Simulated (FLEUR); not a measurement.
**FeNi3 (Awaruite): energy against a fixed spin moment**

How stiff is the moment of FeNi3 (Awaruite), and are there other minima?

Main program and level: FLEUR MaX-R8.1; PBE; all-electron FLAPW, Dirac cores, scalar-relativistic bands.

## Step 1: Starting point

It takes space group Pm-3m (No. 221, cubic). Conventional cell: a = 3.545 Å, b = 3.545 Å, c = 3.545 Å, α = 90.00°, β = 90.00°, γ = 90.00°. Fe has 12 Ni at 2.51 Å nearest. Nearest to Ni lie 4 Fe at 2.51 Å and 8 Ni at 2.51 Å. Farther neighbours are not listed.

Coordinates:

```xyz
4
Lattice="3.5450 0.0000 0.0000 0.0000 3.5450 0.0000 0.0000 0.0000 3.5450" Properties=species:S:1:pos:R:3 pbc="T T T"
Fe    0.0000    0.0000    0.0000
Ni    0.0000    1.7725    1.7725
Ni    1.7725    0.0000    1.7725
Ni    1.7725    1.7725    0.0000
```

## Step 2: The free run

The free run tells which range of moments is worth scanning.

inpgen writes inp.xml from crystal.txt; cutoffs, mixing, functional, smearing and local orbitals are then set in the file. The k list default-1 (kpts.xml, not shown) is a Γ-centred 8×8×8 mesh; where the ranks do not divide the number of points, some are split in two of half the weight.

inp.xml reads:

```
<?xml version="1.0" encoding="UTF-8" standalone="no"?>
<fleurInput fleurInputVersion="0.39">
   <comment>
      FeNi3
   </comment>
   <calculationSetup>
      <cutoffs Kmax="3.6" Gmax="10.8" GmaxXC="10.8" numbands="0"/>
      <scfLoop itmax="90" minDistance="0.00002" maxIterBroyd="15" imix="Anderson" alpha="0.05" precondParam="0.0" spinf="2.0" sdNocoIR="T"/>
      <coreElectrons ctail="T" frcor="F" kcrel="0" coretail_lmax="0"/>
      <xcFunctional name="pbe" relativisticCorrections="F"/>
      <magnetism jspins="2"/>
      <soc l_soc="F" theta="0.0" phi="0.0" spav="F"/>
      <expertModes spex="0" secvar="F"/>
      <geometryOptimization l_f="F" forcealpha="1.0" forcemix="BFGS" epsdisp="0.00001" epsforce="0.00001"/>
      <ldaU l_linMix="F" mixParam="0.05" spinf="1.0"/>
   </calculationSetup>
   <cell>
      <bzIntegration valenceElectrons="70.0" mode="hist" fermiSmearingEnergy="0.00183747">
         <kPointListSelection listName="default-1"/>
         <xi:include xmlns:xi="http://www.w3.org/2001/XInclude" href="kpts.xml"> </xi:include>
      </bzIntegration>
      <xi:include xmlns:xi="http://www.w3.org/2001/XInclude" href="sym.xml"> </xi:include>
      <bulkLattice scale="1.0">
         <bravaisMatrix>
            <row-1>    6.6990791117069994     0.0000000000000000     0.0000000000000000</row-1>
            <row-2>    0.0000000000000000     6.6990791117069994     0.0000000000000000</row-2>
            <row-3>    0.0000000000000000     0.0000000000000000     6.6990791117069994</row-3>
         </bravaisMatrix>
      </bulkLattice>
   </cell>
   <atomSpecies>
      <species name="Iron (Fe) 2.800" element="Fe" atomicNumber="26">
         <mtSphere radius="2.31" gridPoints="763" logIncrement="0.016"/>
         <atomicCutoffs lmax="8" lnonsphr="6"/>
         <electronConfig flipSpins="F">
            <coreConfig>(1s1/2) (2s1/2) (2p1/2) (2p3/2)</coreConfig>
            <valenceConfig>(3s1/2) (3p1/2) (3p3/2) (4s1/2) (3d3/2) (3d5/2)</valenceConfig>
            <stateOccupation state="(3d3/2)" spinUp="1.4" spinDown="1.0"/>
            <stateOccupation state="(3d5/2)" spinUp="3.0" spinDown="0.6"/>
         </electronConfig>
         <energyParameters s="4" p="4" d="3" f="4"/>
         <lo type="SCLO" l="0" n="3" eDeriv="0"/>
         <lo type="SCLO" l="1" n="3" eDeriv="0"/>
      </species>
      <species name="Nickel (Ni1.001" element="Ni" atomicNumber="28">
         <mtSphere radius="2.31" gridPoints="763" logIncrement="0.016"/>
         <atomicCutoffs lmax="8" lnonsphr="6"/>
         <electronConfig flipSpins="F">
            <coreConfig>(1s1/2) (2s1/2) (2p1/2) (2p3/2)</coreConfig>
            <valenceConfig>(3s1/2) (3p1/2) (3p3/2) (4s1/2) (3d3/2) (3d5/2)</valenceConfig>
            <stateOccupation state="(3d3/2)" spinUp="1.6" spinDown="1.6"/>
            <stateOccupation state="(3d5/2)" spinUp="2.9005" spinDown="1.8995"/>
         </electronConfig>
         <energyParameters s="4" p="4" d="3" f="4"/>
         <lo type="SCLO" l="0" n="3" eDeriv="0"/>
         <lo type="SCLO" l="1" n="3" eDeriv="0"/>
      </species>
   </atomSpecies>
   <atomGroups>
      <atomGroup species="Iron (Fe) 2.800">
         <relPos label="                   1">.0000000000 .0000000000 .0000000000</relPos>
         <force calculate="T" relaxXYZ="TTT"/>
      </atomGroup>
      <atomGroup species="Nickel (Ni1.001">
         <relPos label="                   2">.0000000000 1.000/2.000 1.000/2.000</relPos>
         <relPos label="                   3">1.000/2.000 .0000000000 1.000/2.000</relPos>
         <relPos label="                   4">1.000/2.000 1.000/2.000 .0000000000</relPos>
         <force calculate="T" relaxXYZ="TTT"/>
      </atomGroup>
   </atomGroups>
   <output dos="F" band="F" slice="F">
      <bandDOS minEnergy="-.5*Htr" maxEnergy="0.5*Htr" sigma="0.015" storeEVData="T"/>
      <plotting iplot="0" polar="F">
         <plot TwoD="T" vec1="  1.0  0.0  0.0" vec2="  0.0  1.0  0.0" vec3="  0.0  0.0  1.0" zero="  0.0  0.0  0.0" file="plot"/>
      </plotting>
      <moessbauerParams electricFieldGradient="F" isomerShift="F" coreHyperfine="F" valenceHyperfine="F"/>
   </output>
</fleurInput>
```

crystal.txt reads:

```
FeNi3
&input film=F cartesian=F /
3.54500000000  0.00000000000  0.00000000000
0.00000000000  3.54500000000  0.00000000000
0.00000000000  0.00000000000  3.54500000000
1.8897261246
1.0 1.0 1.0

4
26 0.00000000000  0.00000000000  0.00000000000 : 2.800
28 0.00000000000  0.50000000000  0.50000000000 : 1.001
28 0.50000000000  0.00000000000  0.50000000000 : 1.001
28 0.50000000000  0.50000000000  0.00000000000 : 1.001

&kpt div1=8 div2=8 div3=8 gamma=T /
```

The run is started by

```sh
$ OMP_NUM_THREADS=1 inpgen -f crystal.txt > inpgen.log  # inp.xml is then edited as shown
$ OMP_NUM_THREADS=1 mpirun -n 2 fleur_MPI > fleur.log
```

The program printed:

```text
Welcome to FLEUR        (www.flapw.de)
      MaX-Release 8.1          (www.max-centre.eu)

 ========== k-point set info ==========
 Selected k-point list: default-1
 k-point list type: mesh
 0 x 0 x 0
 Number of k points: 36

 ------------Calculation Setup---------------------------
 Number of MPI-tasks      :            2
 Number of PE/node        :            2
 Number of OMP-threads    :            1
 k-points in parallel     :            2
 pe's per k-point         :            1
 No of k-point loops      :           18
 Eigenvalue solver        :       lapack
 Number of basis functions:          275
 Approximate size of matrices (H+S) per k-point:         0.001 GB
 --------------------------------------------------------
 Iteration:     1   Distance:      22.37748814 me/bohr^3
 Iteration:     2   Distance:      10.30260935 me/bohr^3
 Iteration:     3   Distance:       7.39334342 me/bohr^3
 Iteration:     4   Distance:       8.91309236 me/bohr^3
 Iteration:     5   Distance:       5.16312601 me/bohr^3
 Iteration:     6   Distance:       1.08157309 me/bohr^3
 Iteration:     7   Distance:       1.92622191 me/bohr^3
 Iteration:     8   Distance:       1.03152163 me/bohr^3
 Iteration:     9   Distance:       0.96286807 me/bohr^3
 Iteration:    10   Distance:       0.07752089 me/bohr^3
 Iteration:    11   Distance:       0.21571057 me/bohr^3
 Iteration:    12   Distance:       0.03756632 me/bohr^3
 Iteration:    13   Distance:       0.03646332 me/bohr^3
 Iteration:    14   Distance:       0.01746299 me/bohr^3
 Iteration:    15   Distance:       0.00551075 me/bohr^3
 Iteration:    16   Distance:       0.00417654 me/bohr^3
 Iteration:    17   Distance:       0.00392203 me/bohr^3
 Iteration:    18   Distance:       0.00263605 me/bohr^3
 Iteration:    19   Distance:       0.00055027 me/bohr^3
 Iteration:    20   Distance:       0.00024667 me/bohr^3
 Iteration:    21   Distance:       0.00015363 me/bohr^3
 Iteration:    22   Distance:       0.00007575 me/bohr^3
 Iteration:    23   Distance:       0.00002756 me/bohr^3
 Iteration:    24   Distance:       0.00000640 me/bohr^3

 ********************************************************************
 Run finished successfully
 Stop message:
   all done
 ********************************************************************

--- out.xml (last complete iteration) ---
<iteration numberForCurrentRun="   24" overallNumber="   24">
         <energyParameters units="Htr">
            <atomicEP atomType="1" spin="1" branch="4s" branchLowest="-2.94" branchHighest="1.79" value="0.1697168369"/>
            <atomicEP atomType="1" spin="1" branch="4p" branchLowest="-1.68" branchHighest="2.36" value="0.3032295942"/>
            <atomicEP atomType="1" spin="1" branch="3d" branchLowest="-9.99" branchHighest="0.34" value="0.2195032906"/>
            <atomicEP atomType="1" spin="1" branch="4f" branchLowest="-9.99" branchHighest="3.43" value="0.6170181414"/>
            <loAtomicEP atomType="1" spin="1" branch="3s" branchLowest="-29.57" branchHighest="-2.94" value="-2.9427325991"/>
            <loAtomicEP atomType="1" spin="1" branch="3p" branchLowest="-25.11" branchHighest="-1.68" value="-1.6947028848"/>
            <atomicEP atomType="2" spin="1" branch="4s" branchLowest="-3.48" branchHighest="1.62" value="0.1931819924"/>
            <atomicEP atomType="2" spin="1" branch="4p" branchLowest="-2.01" branchHighest="2.22" value="0.3361298691"/>
            <atomicEP atomType="2" spin="1" branch="3d" branchLowest="-9.99" branchHighest="0.35" value="0.2523725172"/>
            <atomicEP atomType="2" spin="1" branch="4f" branchLowest="-9.99" branchHighest="3.59" value="0.6578815904"/>
            <loAtomicEP atomType="2" spin="1" branch="3s" branchLowest="-35.46" branchHighest="-3.48" value="-3.4784865058"/>
            <loAtomicEP atomType="2" spin="1" branch="3p" branchLowest="-30.42" branchHighest="-2.01" value="-2.0230783175"/>
            <atomicEP atomType="1" spin="2" branch="4s" branchLowest="-2.81" branchHighest="1.88" value="0.1787823694"/>
            <atomicEP atomType="1" spin="2" branch="4p" branchLowest="-1.55" branchHighest="2.45" value="0.3053604273"/>
            <atomicEP atomType="1" spin="2" branch="3d" branchLowest="-9.99" branchHighest="0.46" value="0.3099193938"/>
            <atomicEP atomType="1" spin="2" branch="4f" branchLowest="-9.99" branchHighest="3.52" value="0.6138874196"/>
            <loAtomicEP atomType="1" spin="2" branch="3s" branchLowest="-29.52" branchHighest="-2.81" value="-2.8185801187"/>
            <loAtomicEP atomType="1" spin="2" branch="3p" branchLowest="-25.07" branchHighest="-1.55" value="-1.5734956501"/>
            <atomicEP atomType="2" spin="2" branch="4s" branchLowest="-3.44" branchHighest="1.64" value="0.1795363503"/>
            <atomicEP atomType="2" spin="2" branch="4p" branchLowest="-1.98" branchHighest="2.23" value="0.3191520881"/>
            <atomicEP atomType="2" spin="2" branch="3d" branchLowest="-9.99" branchHighest="0.38" value="0.2745456672"/>
            <atomicEP atomType="2" spin="2" branch="4f" branchLowest="-9.99" branchHighest="3.60" value="0.6386868965"/>
            <loAtomicEP atomType="2" spin="2" branch="3s" branchLowest="-35.44" branchHighest="-3.44" value="-3.4453716214"/>
            <loAtomicEP atomType="2" spin="2" branch="3p" branchLowest="-30.40" branchHighest="-1.98" value="-1.9909246303"/>
         </energyParameters>
         <bandgap value="0.0148358957" units="eV"/>
         <sumValenceSingleParticleEnergies value="-63.2718676669" units="Htr"/>
         <FermiEnergy value="0.3358090304" units="Htr"/>
         <valenceDensity>
            <mtCharges spin="1">
               <mtCharge atomType="1" total="8.8947124" s="1.2083620" p="3.1923363" d="4.4740546" f="0.0151070"/>
               <mtCharge atomType="2" total="8.9421227" s="1.2251957" p="3.2017896" d="4.4955332" f="0.0145977"/>
            </mtCharges>
            <mtCharges spin="2">
               <mtCharge atomType="1" total="5.9427451" s="1.1926835" p="3.1900622" d="1.5386818" f="0.0164103"/>
               <mtCharge atomType="2" total="8.2652555" s="1.2378323" p="3.2396477" d="3.7702207" f="0.0133646"/>
            </mtCharges>
            <spinDependentCharge spin="1" total="37.4246785" interstitial="1.7035979" mtSpheres="35.7210806"/>
            <spinDependentCharge spin="2" total="32.5753215" interstitial="1.8368098" mtSpheres="30.7385117"/>
            <totalCharge value="70.0000000000"/>
         </valenceDensity>
         <coreStates atomType="     1" atomicNumber=" 26" spin="1" kinEnergy="    574.5814093379" eigValSum="   -361.4894974803" lostElectrons=" 0.000000">
            <state n="1" l="0" j="0.5" energy="-256.5806367125" weight="1.0000000000"/>
            <state n="2" l="0" j="0.5" energy="-29.5734443606" weight="1.0000000000"/>
            <state n="2" l="1" j="0.5" energy="-25.4171944817" weight="1.0000000000"/>
            <state n="2" l="1" j="1.5" energy="-24.9591109628" weight="2.0000000000"/>
         </coreStates>
         <coreStates atomType="     1" atomicNumber=" 26" spin="2" kinEnergy="    575.1416005665" eigValSum="   -361.3104940108" lostElectrons=" 0.000000">
            <state n="1" l="0" j="0.5" energy="-256.5808875817" weight="1.0000000000"/>
            <state n="2" l="0" j="0.5" energy="-29.5186627931" weight="1.0000000000"/>
            <state n="2" l="1" j="0.5" energy="-25.3765033462" weight="1.0000000000"/>
            <state n="2" l="1" j="1.5" energy="-24.9172201449" weight="2.0000000000"/>
         </coreStates>
         <coreStates atomType="     2" atomicNumber=" 28" spin="1" kinEnergy="    677.1675245831" eigValSum="   -427.8413111880" lostElectrons=" 0.000000">
            <state n="1" l="0" j="0.5" energy="-301.1100156278" weight="1.0000000000"/>
            <state n="2" l="0" j="0.5" energy="-35.4615906576" weight="1.0000000000"/>
            <state n="2" l="1" j="0.5" energy="-30.8514805895" weight="1.0000000000"/>
            <state n="2" l="1" j="1.5" energy="-30.2091121565" weight="2.0000000000"/>
         </coreStates>
         <coreStates atomType="     2" atomicNumber=" 28" spin="2" kinEnergy="    677.3321707800" eigValSum="   -427.7872446795" lostElectrons=" 0.000000">
            <state n="1" l="0" j="0.5" energy="-301.1102085717" weight="1.0000000000"/>
            <state n="2" l="0" j="0.5" energy="-35.4448656261" weight="1.0000000000"/>
            <state n="2" l="1" j="0.5" energy="-30.8392469381" weight="1.0000000000"/>
            <state n="2" l="1" j="1.5" energy="-30.1964617718" weight="2.0000000000"/>
         </coreStates>
         <allElectronCharges>
            <spinDependentCharge spin="1" total="57.4246785" interstitial="1.7035979" mtSpheres="55.7210806"/>
            <spinDependentCharge spin="2" total="52.5753215" interstitial="1.8368098" mtSpheres="50.7385117"/>
            <totalCharge value="110.0000000006"/>
         </allElectronCharges>
         <magneticMomentsInMTSpheres units="muBohr">
            <globalMagMoment atomType="1" vec="0.00000   0.00000   2.95197"/>
            <localMagMoment atomType="1" vec="0.00000   0.00000   2.95197"/>
            <globalMagMoment atomType="2" vec="0.00000   0.00000   0.67687"/>
            <localMagMoment atomType="2" vec="0.00000   0.00000   0.67687"/>
         </magneticMomentsInMTSpheres>
         <moessbauerParams unitsHFF="kG" unitsIS="e/bohr^3" unitsEFG="Htr/bohr^2">
         </moessbauerParams>
         <totalEnergy value="    -5835.3109061325" units="Htr">
            <sumOfEigenvalues value="    -3352.9575267605">
               <coreElectrons value="-3289.6856590936"/>
               <valenceElectrons value="-63.2718676669"/>
            </sumOfEigenvalues>
            <densityCoulombPotentialIntegral value="-8957.9932264716"/>
            <densityEffectivePotentialIntegral value="-9278.4952605643"/>
            <chargeDenXCDenIntegral value="-246.7582265427"/>
            <FockExchangeEnergyValence value="0.0000000000"/>
            <FockExchangeEnergyCore value="0.0000000000"/>
            <atomTypeDependentContributions atomType="1">
               <electronNucleiInteractionDifferentMTs value="1519.5928688705"/>
               <MadelungTerm value="-10.4131407457"/>
            </atomTypeDependentContributions>
            <atomTypeDependentContributions atomType="2">
               <electronNucleiInteractionDifferentMTs value="5476.8900005451"/>
               <MadelungTerm value="-28.1977899965"/>
            </atomTypeDependentContributions>
            <tkbTimesEntropy value="0.0010121454"/>
            <freeEnergy value="-5835.3119182780"/>
            <extrapolationTo0K value="-5835.3114122053"/>
         </totalEnergy>
         <densityConvergence units="me/bohr^3">
            <chargeDensity spin="1" distance="0.0000008346"/>
            <chargeDensity spin="2" distance="0.0000062687"/>
            <overallChargeDensity distance="0.0000062492"/>
            <spinDensity distance="0.0000063979"/>
         </densityConvergence>
      </iteration>
```

It took 38 s on 2 MPI ranks of Arm Neoverse V2, shared host; peak memory 0.14 GiB.

Spin moment in the muffin-tin sphere by atom:

```
atom  spin moment in the muffin-tin sphere (μB)
 Fe1                                       2.95
 Ni2                                       0.68
 Ni3                                       0.68
 Ni4                                       0.68
```

This step gave:

* free energy: -158786.9265 eV
* program's band gap on this mesh (in a metal only a level spacing): 0.01484 eV
* magnetization: 4.849 μB
* final state: ferromagnetic

After 24 cycles the largest moment stands at 2.95 μB.

(Part 1 of 3 ends here.)

[Logs and program files are shortened in this print: banners, set-up blocks, solver, clock and traceback lines can be left out without a mark of their own.]

[Logs are printed without paths, hosts, clocks, repeated set-up lines and the standing remarks that a program may print on its own settings, such as how far it seeks lower states.]

[Hosts, paths, dates, database ids (printed as entryN), source tags and the programs' standing remarks are cut or masked in the printed files.]

[Where a cell is said to come from a database of computed structures, the database is the Materials Project.]
